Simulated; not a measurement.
```
! title: (GaAs)3(InP)1 [001] superlattice, started as zinc blende: the cell at rest
! method: DFT PBEsol, scalar-relativistic, plane waves, PAW
! program: unnamed code
! settings of one run: cutoff 420 eV, 8×8×4 k-mesh, fixed occupations
! cost: 4 runs, 7 min in all on 4 threads of Arm Neoverse N1, shared host (the runs of this entry)
! notes: The structure was built from a prototype and need not be the compound’s stable phase. The starting cell was built on a prototype and not taken from a measurement, so the phase need not exist.
! space group after relaxation (within 0.01 Å): Pmm2
! lattice constant a: 4.026 Å
! lattice constant b: 4.039 Å
! lattice constant c: 11.461 Å
! volume per atom: 23.3 Å³
! gap on the k-mesh: 0.305 eV
CELL_PARAMETERS angstrom
2.85569 2.85569 0.00000
-2.84711 2.84711 0.00000
0.00000 0.00000 11.46094
ATOMIC_POSITIONS crystal
As 0.50000 0.00000 0.12520
As 0.00000 0.50000 0.37013
As 0.50000 0.00000 0.61408
Ga 0.00000 0.00000 0.00291
Ga 0.50000 0.50000 0.24776
Ga 0.00000 0.00000 0.49306
In 0.50000 0.50000 0.75680
P 0.00000 0.50000 0.89005
```

[Logs are printed without paths, hosts, clocks, repeated set-up lines and the standing remarks that a program may print on its own settings, such as how far it seeks lower states.]

[Hosts, paths, dates, database ids (printed as entryN), source tags and the programs' standing remarks are cut or masked in the printed files.]
